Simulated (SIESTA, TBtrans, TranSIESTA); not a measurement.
# 9 atomic layers of AlAs(001), As-terminated, between Au(100) leads (relaxed at zero bias, lead layers held): electron transport, part 3 of 3

How does 9 atomic layers of AlAs(001), As-terminated, between Au(100) leads (relaxed at zero bias, lead layers held) carry current as the voltage rises? The current runs along the third cell vector; the first and last atoms are layers of the leads.

SIESTA 5.4.2, TranSIESTA 5.4.2 and TBtrans 5.4.2; PBE, numerical atomic orbitals (SZP), PseudoDojo norm-conserving files converted to PSML; Green functions with half-infinite leads (the session's first sound run).

So far. Step 12 (The open system under bias, bias 0.8 V): The open region is not held to a fixed charge; it ends 0.032 electron over neutrality, which can shift levels. Between means over 1.5 Å inside either lead (below z = 11.5 and above 28.0 Å) the potential energy changes by 98.1 % of the bias. Step 14 (Transmission and current under bias, bias 0.8 V): The current is 1.60 μA for both spins, so I/V is 0.0259 G0. TBtrans prints one spin, half of that.

## 17. Self-consistent junction, 0 V: basis = "DZ"

This step: PBE, numerical atomic orbitals (DZ), PseudoDojo norm-conserving files converted to PSML; open system by non-equilibrium Green functions (TranSIESTA 5.4.2).

Changed here: basis DZ. A smaller basis is cheaper as a rule and a larger one more complete; the conductance shows what that is worth. The electrode was run again at this level first.

Contents of DEV.fdf:

```
SystemLabel DEV
NumberOfAtoms 35
NumberOfSpecies 3
%block ChemicalSpeciesLabel
  1 79 Au
  2 33 As
  3 13 Al
%endblock ChemicalSpeciesLabel
LatticeConstant 1.0 Ang
%block LatticeVectors
  4.170000 0.000000 0.000000
  0.000000 4.170000 0.000000
  0.000000 0.000000 39.384954
%endblock LatticeVectors
AtomicCoordinatesFormat Ang
%block AtomicCoordinatesAndAtomicSpecies
  0.000000 0.000000 1.042500 1
  2.085000 2.085000 1.042500 1
  2.085000 0.000000 3.127500 1
  0.000000 2.085000 3.127500 1
  0.000000 0.000000 5.212500 1
  2.085000 2.085000 5.212500 1
  2.085000 0.000000 7.297500 1
  0.000000 2.085000 7.297500 1
  0.000000 0.000000 9.344713 1
  2.085000 2.085000 9.312136 1
  2.085000 -0.000000 11.274263 1
  -0.000000 2.085000 11.512539 1
  0.000000 0.000000 13.144156 2
  2.085000 -0.000000 14.495861 3
  2.085001 2.084999 15.870518 2
  0.000000 2.085000 17.261350 3
  0.000000 0.000000 18.649877 2
  2.085000 0.000000 20.039005 3
  2.085000 2.085000 21.430890 2
  0.000000 2.085000 22.807973 3
  -0.000000 0.000000 24.164821 2
  2.085000 -0.000000 25.798766 1
  0.000000 2.085000 26.044475 1
  -0.000000 0.000000 27.984976 1
  2.085000 2.085000 28.004647 1
  2.085000 -0.000000 30.044117 1
  -0.000000 2.085000 30.039044 1
  0.000000 0.000000 32.087454 1
  2.085000 2.085000 32.087454 1
  2.085000 0.000000 34.172454 1
  0.000000 2.085000 34.172454 1
  0.000000 0.000000 36.257454 1
  2.085000 2.085000 36.257454 1
  2.085000 0.000000 38.342454 1
  0.000000 2.085000 38.342454 1
%endblock AtomicCoordinatesAndAtomicSpecies
XC.Functional GGA
XC.Authors PBE
PAO.BasisSize DZ
PAO.EnergyShift 0.01 Ry
PAO.SplitNorm 0.15
Mesh.Cutoff 300 Ry
ElectronicTemperature 300 K
Spin non-polarized
MaxSCFIterations 200
SCF.MustConverge true
SCF.DM.Tolerance 0.002
SCF.H.Tolerance 0.03 eV
TS.SCF.DM.Tolerance 0.0001
TS.SCF.H.Tolerance 2.205e-04 Ry
SCF.Mixer.Method Pulay
SCF.Mixer.Weight 0.05
SCF.Mixer.History 10
WriteMullikenPop 1
%block kgrid.MonkhorstPack
  6 0 0 0.0
  0 6 0 0.0
  0 0 2 0.0
%endblock kgrid.MonkhorstPack
%block TS.Elecs
  Left
  Right
%endblock TS.Elecs
%block TS.Elec.Left
  HS ELEC.TSHS
  DM-init bulk
  chemical-potential Left
  semi-inf-direction -A3
  electrode-position 1
  bulk true
  Eta 0.0001 eV
  Out-of-core true
  tbt.Out-of-core false
%endblock TS.Elec.Left
%block TS.Elec.Right
  HS ELEC.TSHS
  DM-init bulk
  chemical-potential Right
  semi-inf-direction +A3
  electrode-position end -1
  bulk true
  Eta 0.0001 eV
  Out-of-core true
  tbt.Out-of-core false
%endblock TS.Elec.Right
%block TS.ChemPots
  Left
  Right
%endblock TS.ChemPots
%block TS.ChemPot.Left
  mu V/2
  contour.eq
    begin
      C-Left
      T-Left
    end
%endblock TS.ChemPot.Left
%block TS.Contour.C-Left
  part circle
  from -130.0 eV + V/2 to -10 kT + V/2
  points 40
  method g-legendre
%endblock TS.Contour.C-Left
%block TS.Contour.T-Left
  part tail
  from prev to inf
  points 10
  method g-fermi
%endblock TS.Contour.T-Left
%block TS.ChemPot.Right
  mu -V/2
  contour.eq
    begin
      C-Right
      T-Right
    end
%endblock TS.ChemPot.Right
%block TS.Contour.C-Right
  part circle
  from -130.0 eV - V/2 to -10 kT - V/2
  points 40
  method g-legendre
%endblock TS.Contour.C-Right
%block TS.Contour.T-Right
  part tail
  from prev to inf
  points 10
  method g-fermi
%endblock TS.Contour.T-Right
TS.Elecs.Neglect.Principal true
TS.Contours.Eq.Pole 2.5 eV
%block TS.Contours.nEq
  neq
%endblock TS.Contours.nEq
%block TS.Contour.nEq.neq
  part line
  from -|V|/2 - 5 kT to |V|/2 + 5 kT
  delta 0.02 eV
  method mid-rule
%endblock TS.Contour.nEq.neq
Diag.ParallelOverK true
SaveElectrostaticPotential true
DM.UseSaveDM true
SolutionMethod transiesta
TS.Voltage 0 eV
TS.SCF.dQ.Converge false
TS.Contours.nEq.Eta 0.005 eV
```

Command:

```bash
> OMP_NUM_THREADS=1 mpirun -n 4 siesta DEV.fdf > main.v0.scf0.out
```

Run time: 6.3 min. Hardware: 4 MPI ranks of Arm Neoverse V2, shared host; peak memory 1.1 GiB.

Numbers from this step:

| Quantity | Value |
| --- | --- |
| orbitals | 513 |
| excess charge of the open region | 0.0441 e |

The open region is not held to a fixed charge; it ends 0.044 electron over neutrality, which can shift levels.

## 18. T(E) at 0 V: basis = "DZ"

This step: PBE, numerical atomic orbitals (DZ), PseudoDojo norm-conserving files converted to PSML; open system by non-equilibrium Green functions (TBtrans 5.4.2).

Contents of TBT.fdf:

```
TS.Voltage 0 eV
%block TBT.k
  12 0 0 0.0
  0 12 0 0.0
  0 0 1 0.0
%endblock TBT.k
%block TBT.Contour.line
  from -1.02 eV to 1.02 eV
  delta 0.04 eV
  method mid-rule
%endblock TBT.Contour.line
TBT.T.Bulk true
TBT.DOS.Gf true
TBT.T.Eig 0
TBT.Elecs.Eta 0.0001 eV
%include DEV.fdf
```

Command:

```bash
> OMP_NUM_THREADS=1 mpirun -n 4 tbtrans TBT.fdf > main.v0.tbt0.out
```

The job ended after 3.7 min (4 MPI ranks; peak memory 0.2 GiB).

This step gave:

| Item | Value |
| --- | --- |
| transmission at the Fermi level | 0.05613 |
| open channels of the lead | 2.062 |
| conductance | 0.04801 G₀ |
| conductance per area | 2.14e13 S/m² |

One spin. The transmission by energy, zero at the Fermi level:

energy (eV), transmission and a bar from the least value:
```
   -1.000     0.0744 ####################
   -0.920     0.0596 ##############
   -0.880     0.0560 ############
   -0.800     0.0489 #########
   -0.720     0.0364 ###
   -0.640     0.0323 #
   -0.600     0.0339 ##
   -0.520     0.0386 ####
   -0.440     0.0309 #
   -0.360     0.0298 
   -0.320     0.0292 
   -0.240     0.0292 
   -0.160     0.0410 #####
   -0.120     0.0377 ####
   -0.040     0.0396 #####
    0.000     0.0561 ############
    0.040     0.0429 ######
    0.080     0.0735 ####################
    0.120     0.0418 ######
    0.160     0.0537 ###########
    0.240     0.0763 #####################
    0.320     0.0503 #########
    0.360     0.0515 ##########
    0.440     0.0598 ##############
    0.520     0.0729 ###################
    0.600     0.0846 #########################
    0.640     0.0875 ##########################
    0.720     0.0888 ###########################
    0.800     0.0891 ###########################
    0.880     0.0913 ############################
    0.920     0.0930 ############################
    1.000     0.0965 ##############################
```

The conductance is 0.0480 G0, 2.5 times that of the case first run. That is a thermal mean; T at the Fermi level itself gives 0.0561 G0, and T(E) is not smooth near it. Per area that is a resistance of 0.0467 Ω µm².

## 19. The I-V curve, case basis DZ

This step: PBE, numerical atomic orbitals (DZ), PseudoDojo norm-conserving files converted to PSML; open system by non-equilibrium Green functions (SIESTA post-processed).

Table of current through one cell, both spins by bias:

```tsv
bias (V)	self-consistent (μA)	from the zero-bias transmission (μA)
0.000	0	0
0.200	0.739	0.740
0.400	1.39	1.45
```

## 20. Outcome

```yaml
conductance_first_run: 0.0193 G₀
conductance_basis_dz: 0.0480 G₀
largest_force_component_left_on_a_free_atom_in_the_relaxation_shown_at_its_settings: 0.0481 eV/Å
current_at_0p8_v_first_run: 1.60 μA
current_at_0p4_v_basis_dz: 1.39 μA
```

The junction conducts 0.0193 G0 at zero bias and carries 1.60 μA at 0.8 V. In the case first run the junction passes 1.0 % of what the lead's channels allow. At 0.8 V the self-consistent current is 0.93 times what the zero-bias transmission gives. At 0.8 V, 98 % of the bias drops between the leads' faces. In the case basis DZ T(E) doesn't run one way near the Fermi level; it lies from 0.036 to 0.073 within 0.08 eV. The transverse mesh and the energy step were not refined, so the conductance is not shown to be converged. TranSIESTA warns that the electrodes have fewer than the 20 k-points along the current that it recommends. The barrier is strained to the lead's lattice, with one termination and registry; semilocal functionals give it too small a gap. Spin-orbit coupling is left out. Of the session's 21 records, 5 are not shown: repeated electrode runs and relaxations, cycles of the same form as earlier ones, some side tests of settings, or summaries that rest on unsound runs.

[Logs are printed without paths, hosts, clocks, repeated set-up lines and the standing remarks that a program may print on its own settings, such as how far it seeks lower states.]

[Hosts, paths, dates, database ids (printed as entryN), source tags and the programs' standing remarks are cut or masked in the printed files.]
